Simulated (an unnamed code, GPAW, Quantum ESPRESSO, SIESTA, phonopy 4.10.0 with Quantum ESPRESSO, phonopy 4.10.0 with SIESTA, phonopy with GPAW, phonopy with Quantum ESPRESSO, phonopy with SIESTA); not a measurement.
# NaBe (Pm-3m): bases and programs for finite displacements

Aim: the phonons of NaBe (Pm-3m) from the forces of several programs and bases.

Main program and level: Quantum ESPRESSO 7.5; DFT PBE, scalar-relativistic, plane waves, JTH PAW pseudopotentials (first level).

Report form: the programs' logs are mostly left out.

The structure was built from a prototype and need not be the compound's stable phase.

## 1. Starting point

Symmetry: Pm-3m, No. 221, cubic system. Conventional cell: a = 3.497 Å, b = 3.497 Å, c = 3.497 Å, α = 90.00°, β = 90.00°, γ = 90.00°. Be has 8 Na at 3.03 Å nearest. Na has 8 Be at 3.03 Å nearest. Farther neighbours are not listed.

## 2. A first look

A cheap run with smearing and empty bands tells whether the crystal has a gap, which sets the smearing width and the k meshes later on.

This step: DFT PBE, scalar-relativistic, plane waves, PAW; PAW set soft_1 (unnamed code).

input.yaml

```yaml
crystal:
  lattice:
    - [3.49659533, 0.0, 0.0]
    - [0.0, 3.49659533, 0.0]
    - [0.0, 0.0, 3.49659533]
  atoms:
    - { symbol: Be, position: [0.0, 0.0, 0.0] }
    - { symbol: Na, position: [0.5, 0.5, 0.5] }
kpoints:
  mp_grid: { grid: [6, 6, 6] }
hamiltonian:
  xc: pbe
  pseudopotentials: { kind: paw, paw: { folder: soft_1 } }
scf:
  occupations: { method: gaussian, width: 0.1 }
output:
  forces: true
  stress: true
  eigenvalues: true
```

On the command line:

```sh
dft run input.yaml --threads 4 --pin off --max-ram 9216MiB --backend cpu --events-out ev --progress --plain --runs-dir out
```

It took 0.25 s on 4 threads of Arm Neoverse V2, shared host; peak memory 0.25 GiB.

Numbers from this step:

```yaml
pressure: -1.724 GPa
volume_per_atom: 21.38 Å³
gap_on_the_k_mesh: 0 eV
```

No gap opens on this mesh, so smearing is kept; the start stands at -1.7 GPa.

## 3. The level's own cell, Quantum ESPRESSO PBE

A level has its own equilibrium cell, which is sought here; levels that aren't relaxed below take the first one's cell. Plane waves with JTH PAW potentials: the basis doesn't move with the atoms and converges with the cutoff.

This step: DFT PBE, scalar-relativistic, plane waves, JTH PAW pseudopotentials (Quantum ESPRESSO 7.5).

relax.py

```python
import os
import numpy as np
from ase.io import read, write
from ase.calculators.espresso import Espresso, EspressoProfile
from ase.constraints import FixSymmetry
from ase.optimize import BFGS
from ase.filters import FrechetCellFilter

def calculator(label):
    return Espresso(profile=EspressoProfile(command='mpirun -n 4 pw.x -nk 4', pseudo_dir=os.path.abspath('pseudo')), directory=label,
                    pseudopotentials={'Be': 'Be.upf', 'Na': 'Na.upf'}, kpts=(12, 12, 12),
                    input_data=dict(ecutwfc=68.0, ecutrho=340.0, occupations='smearing', smearing='fd', degauss=0.00735, conv_thr=1e-10,
                                    mixing_beta=0.7, electron_maxstep=200, tprnfor=True, tstress=True))

atoms = read('POSCAR')
atoms.set_constraint(FixSymmetry(atoms, symprec=1e-3))
atoms.calc = calculator('relax')
opt = BFGS(FrechetCellFilter(atoms), trajectory='relax.traj')
if not opt.run(fmax=0.002, steps=80):
    raise RuntimeError('relaxation not converged')
print('cell', atoms.cell.cellpar().round(4), 'volume per atom', round(atoms.get_volume() / len(atoms), 4))
```

POSCAR

```
Be Na
 1.0000000000000000
     3.4965953299999999    0.0000000000000000    0.0000000000000000
     0.0000000000000000    3.4965953299999999    0.0000000000000000
     0.0000000000000000    0.0000000000000000    3.4965953299999999
 Be  Na 
   1   1
Direct
  0.0000000000000000  0.0000000000000000  0.0000000000000000
  0.5000000000000000  0.5000000000000000  0.5000000000000000
```

On the command line:

```sh
python relax.py
```

The steps of the relaxation:

```
step  energy less that of the first step (eV)  volume (Å³)
   1                                   0.0000        42.75
   2                                  -0.0025        42.52
   3                                  -0.0228        38.50
   4                                  -0.0234        38.98
   5                                  -0.0234        38.94
```

```
conventional cell, symmetrised  before  after  change
                         a (Å)   3.497  3.389  -3.1 %
                         b (Å)   3.497  3.389  -3.1 %
                         c (Å)   3.497  3.389  -3.1 %
              volume (Å³/atom)   21.38  19.47  -8.9 %
```

The relaxed structure:

```cif
data_structure
_symmetry_space_group_name_H-M 'P 1'
_symmetry_Int_Tables_number 1
_cell_length_a 3.3894
_cell_length_b 3.3894
_cell_length_c 3.3894
_cell_angle_alpha 90.000
_cell_angle_beta 90.000
_cell_angle_gamma 90.000
_cell_volume 38.94
loop_
_atom_site_label
_atom_site_type_symbol
_atom_site_fract_x
_atom_site_fract_y
_atom_site_fract_z
_atom_site_occupancy
Be1 Be 0.00000 0.00000 0.00000 1
Na2 Na 0.50000 0.50000 0.50000 1
```

Worked out from the results:

```yaml
volume_per_atom: 19.47 Å³
```

The cutoff is raised for this step, since the stress converges more slowly than the forces and a low one would shrink the cell.

## 4. Displaced cells, Quantum ESPRESSO PBE (own cell)

Moving one atom of a 2×2×2 supercell by 0.03 Å and reading all forces gives a row of force constants; symmetry keeps the number of cells small.

forces.py

```python
import os
import numpy as np
from ase.io import read, write
from ase.calculators.espresso import Espresso, EspressoProfile
from glob import glob

def calculator(label):
    return Espresso(profile=EspressoProfile(command='mpirun -n 4 pw.x -nk 4', pseudo_dir=os.path.abspath('pseudo')), directory=label,
                    pseudopotentials={'Be': 'Be.upf', 'Na': 'Na.upf'}, kpts=(5, 5, 5),
                    input_data=dict(ecutwfc=50.0, ecutrho=250.0, occupations='smearing', smearing='fd', degauss=0.00735, conv_thr=1e-10,
                                    mixing_beta=0.7, electron_maxstep=200, tprnfor=True, tstress=False))

forces = []
for name in sorted(glob('POSCAR-*')):
    atoms = read(name, format='vasp')
    atoms.calc = calculator(name.replace('POSCAR', 'disp'))
    forces.append(atoms.get_forces())
    print(name, 'energy', round(atoms.get_potential_energy(), 6), 'eV  largest force', round(float(abs(forces[-1]).max()), 5), 'eV/A', flush=True)
np.save('forces.npy', np.array(forces))
```

POSCAR

```
Be Na
 1.0000000000000000
     3.3894103999999992    0.0000000000000000    0.0000000000000000
     0.0000000000000000    3.3894103999999992    0.0000000000000000
     0.0000000000000000    0.0000000000000000    3.3894103999999992
 Be  Na 
   1   1
Direct
  0.0000000000000000  0.0000000000000000  0.0000000000000000
  0.5000000000000000  0.5000000000000000  0.5000000000000000
```

displace.py

```python
import phonopy
from phonopy.interface.calculator import read_crystal_structure, write_supercells_with_displacements

cell, info = read_crystal_structure('POSCAR', interface_mode='vasp')
ph = phonopy.Phonopy(cell, supercell_matrix=[2, 2, 2], primitive_matrix='P')
ph.generate_displacements(distance=0.03)
write_supercells_with_displacements('vasp', ph.supercell, ph.supercells_with_displacements)
ph.save('phonopy_disp.yaml')
print(len(ph.supercells_with_displacements), 'displaced supercells of', len(ph.supercell), 'atoms')
```

On the command line:

```sh
python displace.py
python forces.py
```

The largest force components lie between 0.052 and 0.078 eV/Å. The forces are taken at 50 Ry, well under the cutoff of the relaxation, so they carry a larger basis error.

## 5. Force constants by phonopy, Quantum ESPRESSO PBE (own cell)

Forces over shifts give the constants, symmetry fills in the rest, and the drift of the forces is removed so that the acoustic modes vanish at Γ. Only wavevectors that fit the supercell are exact.

phonons.py

```python
import numpy as np
import phonopy

ph = phonopy.load('phonopy_disp.yaml', produce_fc=False, is_nac=False)
f = np.load('forces.npy')
ph.forces = f - f.mean(axis=1, keepdims=True)
ph.produce_force_constants()
ph.symmetrize_force_constants()
ph.run_mesh([2, 2, 2], is_gamma_center=True)
for q, w, x in zip(ph.mesh.qpoints, ph.mesh.weights, ph.mesh.frequencies):
    print('q', np.round(q, 4), 'weight', w, 'THz', np.round(x, 3))
ph.run_mesh([15, 15, 15], is_gamma_center=True)
ph.run_thermal_properties(temperatures=[100, 300], cutoff_frequency=0.05)
for t, F, S, C in zip(*ph.thermal_properties.thermal_properties):
    print(f'T {t:.0f} K  F {F:.3f} kJ/mol  S {S:.3f} J/K/mol  Cv {C:.3f} J/K/mol')
```

On the command line:

```sh
python phonons.py
```

Numbers from this step:

* share of modes beyond 3i cm⁻¹ on the dense interpolated mesh: 0.1392
* lowest frequency on the path: -142.5 cm⁻¹
* highest optical zone-centre mode (no LO-TO term): 305.1 cm⁻¹
* lowest optical zone-centre mode: 305.1 cm⁻¹
* lowest mode on the q mesh (acoustic ones at the zone centre apart): -142.5 cm⁻¹

No LO-TO term; unit eigenvectors of the mass-weighted matrix. The modes at Γ (shares of kinetic energy by element, %):

```csv
mode,frequency (cm⁻¹),symmetry,Be %,Na %
1,0.0,T1u,28,72
2,0.0,T1u,28,72
3,0.0,T1u,28,72
4,305.1,T1u,72,28
5,305.1,T1u,72,28
6,305.1,T1u,72,28
```

Displacements in mode 4 (305.1 cm⁻¹), the largest set to 1:
```
Be1  0.00  0.00  1.00
Na2  0.00  0.00 -0.39
```

Frequencies (cm⁻¹) at each irreducible wavevector; negative means imaginary. Frequencies by wavevector:

```
 q (fractions)  star  mode 1  mode 2  mode 3  mode 4  mode 5  mode 6
         0 0 0     1       0       0       0   305.1   305.1   305.1
      -0.5 0 0     3   100.5   152.7   152.7   192.9   308.4   308.4
   -0.5 -0.5 0     3  -142.5  -142.5   145.5   259.7   259.7   335.2
-0.5 -0.5 -0.5     1   127.3   127.3   127.3   197.9   197.9   197.9
```

Phonopy, no LO-TO term. Phonon branches along the path, in cm⁻¹:

| point | branch 1 | branch 2 | branch 3 | branch 4 | branch 5 | branch 6 |
| --- | --- | --- | --- | --- | --- | --- |
| Γ | 0 | 0 | 0 | 305 | 305 | 305 |
| halfway | 73 | 110 | 110 | 255 | 306 | 306 |
| X | 100 | 153 | 153 | 193 | 308 | 308 |
| halfway | -105 | 122 | 149 | 226 | 274 | 322 |
| M | -142 | -142 | 146 | 260 | 260 | 335 |
| halfway | -63 | 133 | 177 | 213 | 284 | 313 |
| Γ | 0 | 0 | 0 | 305 | 305 | 305 |
| halfway | 100 | 100 | 153 | 243 | 269 | 269 |
| R | 127 | 127 | 127 | 198 | 198 | 198 |
| halfway | -100 | 132 | 175 | 227 | 241 | 281 |
| X | 100 | 153 | 153 | 193 | 308 | 308 |
| jump to R | 127 | 127 | 127 | 198 | 198 | 198 |
| halfway | -80 | -80 | 174 | 240 | 240 | 254 |
| M | -142 | -142 | 146 | 260 | 260 | 335 |

Phonopy on the run's constants, 17x17x17 mesh, Gaussian sigma 3.6 cm-1. Table of phonon density of states by wavenumber; read off at these points; values in 1/cm⁻¹/cell:

```csv
wavenumber (cm⁻¹),Be,Na
-140.0,0.00124,6.3e-4
-120.0,0.00370,0.00204
-100.0,0.00579,0.00327
-90.5,0.00701,0.00426
-80.0,0.00414,0.00283
-60.0,0.00307,0.00243
-49.2,0.00569,0.00436
-40.0,0.00253,0.00244
-20.0,0.00237,0.00219
0.0,1.1e-4,1.1e-4
20.0,0.00162,0.00285
40.0,0.00261,0.00303
60.0,0.00240,0.00252
80.0,0.00322,0.00358
100.0,0.00391,0.00464
116.2,0.00478,0.00814
120.0,0.00446,0.00888
140.0,0.00391,0.0192
154.4,0.00286,0.0297
160.0,0.00327,0.0281
180.0,0.00116,0.00967
200.0,0.00250,0.00481
220.0,0.0114,0.0105
230.7,0.0149,0.0163
240.0,0.0122,0.0114
260.0,0.0118,0.0104
280.0,0.0132,0.00547
300.0,0.0284,0.00571
307.1,0.0375,0.00459
320.0,0.0111,1.9e-4
340.0,2.8e-4,0
```

The thermal lines of the log leave the imaginary modes out and are not taken as results.

The lowest mode on the 2×2×2 mesh, acoustic ones at Γ apart, is imaginary, 142i cm⁻¹.

## 6. Relaxing the cell, SIESTA PBE DZP

A level has its own equilibrium cell, which is sought here; levels that aren't relaxed below take the first one's cell. Strictly confined atomic orbitals (DZP) keep the basis small; forces then carry an error of the basis and a ripple from the real-space grid.

This step: DFT PBE, numerical atomic orbitals (DZP), PseudoDojo norm-conserving pseudopotentials converted to PSML (SIESTA 5.4.2).

relax.py

```python
import os
import numpy as np
from ase.io import read, write
from ase.units import Rydberg
from ase.calculators.siesta import Siesta
from ase.calculators.siesta.parameters import Species
from ase.constraints import FixSymmetry
from ase.optimize import BFGS
from ase.filters import FrechetCellFilter

def calculator(label):
    return Siesta(label='siesta', directory=label, command='mpirun -n 4 siesta < PREFIX.fdf > PREFIX.out', xc='PBE', basis_set='DZP',
                  energy_shift=0.005 * Rydberg, mesh_cutoff=800 * Rydberg, spin='non-polarized', pseudo_path=os.path.abspath('pseudo'), symlink_pseudos=True,
                  species=[Species(symbol=e, basis_set='DZP', pseudopotential=e + '.psml') for e in ['Be', 'Na']],
                  fdf_arguments={'kgrid.MonkhorstPack': ['12 0 0 0.0', '0 12 0 0.0', '0 0 12 0.0'], 'SCF.DM.Tolerance': 1e-6, 'MaxSCFIterations': 200, 'SCF.MustConverge': True,
                                 'ElectronicTemperature': '0.1 eV', 'SCF.Mixer.Weight': 0.2, 'SCF.Mixer.History': 8, 'Diag.ParallelOverK': True, 'PAO.Polarization.NonPerturbative': True,
                                 'Grid.CellSampling': ['0.5 0.5 0.0', '0.5 0.0 0.5', '0.0 0.5 0.5']})

atoms = read('POSCAR')
atoms.set_constraint(FixSymmetry(atoms, symprec=1e-3))
atoms.calc = calculator('relax')
opt = BFGS(FrechetCellFilter(atoms), trajectory='relax.traj')
if not opt.run(fmax=0.002, steps=80):
    raise RuntimeError('relaxation not converged')
print('cell', atoms.cell.cellpar().round(4), 'volume per atom', round(atoms.get_volume() / len(atoms), 4))
```

POSCAR is that of step 4.

On the command line:

```sh
python relax.py
```

Step by step:

```
step  energy less that of the first step (eV)  volume (Å³)
   1                                   0.0000        38.94
   2                                  -0.0171        38.41
   3                                   0.0638        28.45
   4                                  -0.1106        34.65
   5                                  -0.1198        33.53
   6                                  -0.1200        33.30
   7                                  -0.1200        33.32
```

| conventional cell, symmetrised | before | after | change |
| --- | --- | --- | --- |
| a (Å) | 3.389 | 3.218 | -5.1 % |
| b (Å) | 3.389 | 3.218 | -5.1 % |
| c (Å) | 3.389 | 3.218 | -5.1 % |
| volume (Å³/atom) | 19.47 | 16.66 | -14.4 % |

Final coordinates:

```xyz
2
Lattice="3.2179 0.0000 0.0000 0.0000 3.2179 0.0000 0.0000 0.0000 3.2179" Properties=species:S:1:pos:R:3 pbc="T T T"
Be    0.0000    0.0000    0.0000
Na    1.6089    1.6089    1.6089
```

Numbers from this step:

```
volume per atom : 16.66 Å³
```

Its volume is 14.4 % below that of the first level, more than one functional should allow: the basis or the potentials of one of the two are at fault.

## 7. Displaced cells, SIESTA PBE DZP (own cell)

forces.py

```python
import os
import numpy as np
from ase.io import read, write
from ase.units import Rydberg
from ase.calculators.siesta import Siesta
from ase.calculators.siesta.parameters import Species
from glob import glob

def calculator(label):
    return Siesta(label='siesta', directory=label, command='mpirun -n 4 siesta < PREFIX.fdf > PREFIX.out', xc='PBE', basis_set='DZP',
                  energy_shift=0.005 * Rydberg, mesh_cutoff=800 * Rydberg, spin='non-polarized', pseudo_path=os.path.abspath('pseudo'), symlink_pseudos=True,
                  species=[Species(symbol=e, basis_set='DZP', pseudopotential=e + '.psml') for e in ['Be', 'Na']],
                  fdf_arguments={'kgrid.MonkhorstPack': ['5 0 0 0.0', '0 5 0 0.0', '0 0 5 0.0'], 'SCF.DM.Tolerance': 1e-6, 'MaxSCFIterations': 200, 'SCF.MustConverge': True,
                                 'ElectronicTemperature': '0.1 eV', 'SCF.Mixer.Weight': 0.2, 'SCF.Mixer.History': 8, 'Diag.ParallelOverK': True, 'PAO.Polarization.NonPerturbative': True,
                                 'Grid.CellSampling': ['0.5 0.5 0.0', '0.5 0.0 0.5', '0.0 0.5 0.5']})

forces = []
for name in sorted(glob('POSCAR-*')):
    atoms = read(name, format='vasp')
    atoms.calc = calculator(name.replace('POSCAR', 'disp'))
    forces.append(atoms.get_forces())
    print(name, 'energy', round(atoms.get_potential_energy(), 6), 'eV  largest force', round(float(abs(forces[-1]).max()), 5), 'eV/A', flush=True)
np.save('forces.npy', np.array(forces))
```

POSCAR

```
Be Na
 1.0000000000000000
     3.2178566000000015    0.0000000000000000    0.0000000000000000
     0.0000000000000000    3.2178566000000015    0.0000000000000000
     0.0000000000000000    0.0000000000000000    3.2178566000000015
 Be  Na 
   1   1
Direct
  0.0000000000000000  0.0000000000000000  0.0000000000000000
  0.5000000000000000  0.5000000000000000  0.5000000000000000
```

displace.py is that of step 4.

On the command line:

```sh
python displace.py
python forces.py
```

Worked out from the results:

* net force left over, by displaced cell: 4.00e-5, 1.70e-4 eV/Å

The largest force components lie between 0.074 and 0.13 eV/Å.

## 8. Force constants by phonopy, SIESTA PBE DZP (own cell)

phonons.py is that of step 5.

On the command line:

```sh
python phonons.py
```

Numbers from this step:

```yaml
share_of_modes_beyond_3i_cm_minus1_on_the_dense_interpolated_mesh: 0.1787
lowest_frequency_on_the_path: -206.1 cm⁻¹
highest_optical_zone_centre_mode_no_lo_to_term: 387.5 cm⁻¹
lowest_optical_zone_centre_mode: 387.5 cm⁻¹
lowest_mode_on_the_q_mesh_acoustic_ones_at_the_zone_centre_apart: -206.1 cm⁻¹
```

No LO-TO term; unit eigenvectors of the mass-weighted matrix. Modes at Γ, with each element's share of the kinetic energy:

| mode | frequency (cm⁻¹) | symmetry | Be % | Na % |
| --- | --- | --- | --- | --- |
| 1 | 0.0 | T1u | 28 | 72 |
| 2 | 0.0 | T1u | 28 | 72 |
| 3 | 0.0 | T1u | 28 | 72 |
| 4 | 387.5 | T1u | 72 | 28 |
| 5 | 387.5 | T1u | 72 | 28 |
| 6 | 387.5 | T1u | 72 | 28 |

Frequencies (cm⁻¹) at each irreducible wavevector; negative means imaginary. Frequencies by wavevector:

| q (fractions) | star | mode 1 | mode 2 | mode 3 | mode 4 | mode 5 | mode 6 |
| --- | --- | --- | --- | --- | --- | --- | --- |
| 0 0 0 | 1 | 0 | 0 | 0 | 387.5 | 387.5 | 387.5 |
| -0.5 0 0 | 3 | 149.1 | 190.9 | 190.9 | 252.7 | 365.4 | 365.4 |
| -0.5 -0.5 0 | 3 | -206.1 | -206.1 | 189.9 | 340.6 | 340.6 | 401.1 |
| -0.5 -0.5 -0.5 | 1 | 141 | 141 | 141 | 236.8 | 236.8 | 236.8 |

Phonopy, no LO-TO term. The phonon branches at the labelled points (cm⁻¹):

| point | branch 1 | branch 2 | branch 3 | branch 4 | branch 5 | branch 6 |
| --- | --- | --- | --- | --- | --- | --- |
| Γ | 0 | 0 | 0 | 388 | 388 | 388 |
| halfway | 105 | 132 | 132 | 327 | 378 | 378 |
| X | 149 | 191 | 191 | 253 | 365 | 365 |
| halfway | -149 | 123 | 190 | 297 | 347 | 384 |
| M | -206 | -206 | 190 | 341 | 341 | 401 |
| halfway | -107 | 165 | 226 | 262 | 362 | 380 |
| Γ | 0 | 0 | 0 | 388 | 388 | 388 |
| halfway | 103 | 103 | 176 | 306 | 338 | 338 |
| R | 141 | 141 | 141 | 237 | 237 | 237 |
| halfway | -153 | 134 | 220 | 284 | 295 | 353 |
| X | 149 | 191 | 191 | 253 | 365 | 365 |
| jump to R | 141 | 141 | 141 | 237 | 237 | 237 |
| halfway | -141 | -141 | 215 | 301 | 308 | 308 |
| M | -206 | -206 | 190 | 341 | 341 | 401 |

Phonopy on the run's constants, 17x17x17 mesh, Gaussian sigma 4.5 cm-1. Phonon density of states against wavenumber; read off at these points; values in 1/cm⁻¹/cell:

```csv
wavenumber (cm⁻¹),Be,Na
-200.0,0.00142,7.0e-4
-180.0,0.00308,0.00163
-160.0,0.00401,0.00229
-146.2,0.0064,0.00366
-140.0,0.00479,0.00290
-120.0,0.00453,0.00293
-100.0,0.00388,0.00271
-80.0,0.00276,0.00250
-60.0,0.00154,0.00148
-40.0,0.00197,0.00216
-20.0,0.00146,0.00149
0.0,1.8e-4,3.1e-4
20.0,5.2e-4,7.8e-4
40.0,0.00164,0.00181
60.0,0.00140,0.00145
80.0,0.00211,0.00211
100.0,0.00233,0.00302
114.1,0.00365,0.0042
120.0,0.00262,0.00386
140.0,0.00193,0.00387
160.0,0.00310,0.00785
180.0,0.00168,0.00985
194.3,0.00313,0.0279
200.0,0.00324,0.0228
220.0,0.00145,0.0134
240.0,7.0e-4,0.00279
260.0,0.00473,0.00420
280.0,0.00833,0.00698
294.4,0.0128,0.0120
300.0,0.0101,0.0105
320.0,0.00900,0.00803
340.0,0.0132,0.0103
360.0,0.0191,0.00663
374.5,0.0361,0.00688
380.0,0.0275,0.00481
400.0,0.00178,1.3e-5
420.0,0,0
```

The thermal lines of the log leave the imaginary modes out and are not taken as results.

The highest mode goes from 335 cm⁻¹ in the first level to 401 cm⁻¹, in a cell 14.4 % smaller, which alone would push it that way.

(Continued in part 2 of 2.)

[Host names and launcher messages were left out of these logs when they were recorded.]

[Logs are printed without paths, hosts, clocks, repeated set-up lines and the standing remarks that a program may print on its own settings, such as how far it seeks lower states.]

[Hosts, paths, dates, database ids (printed as entryN), source tags and the programs' standing remarks are cut or masked in the printed files.]
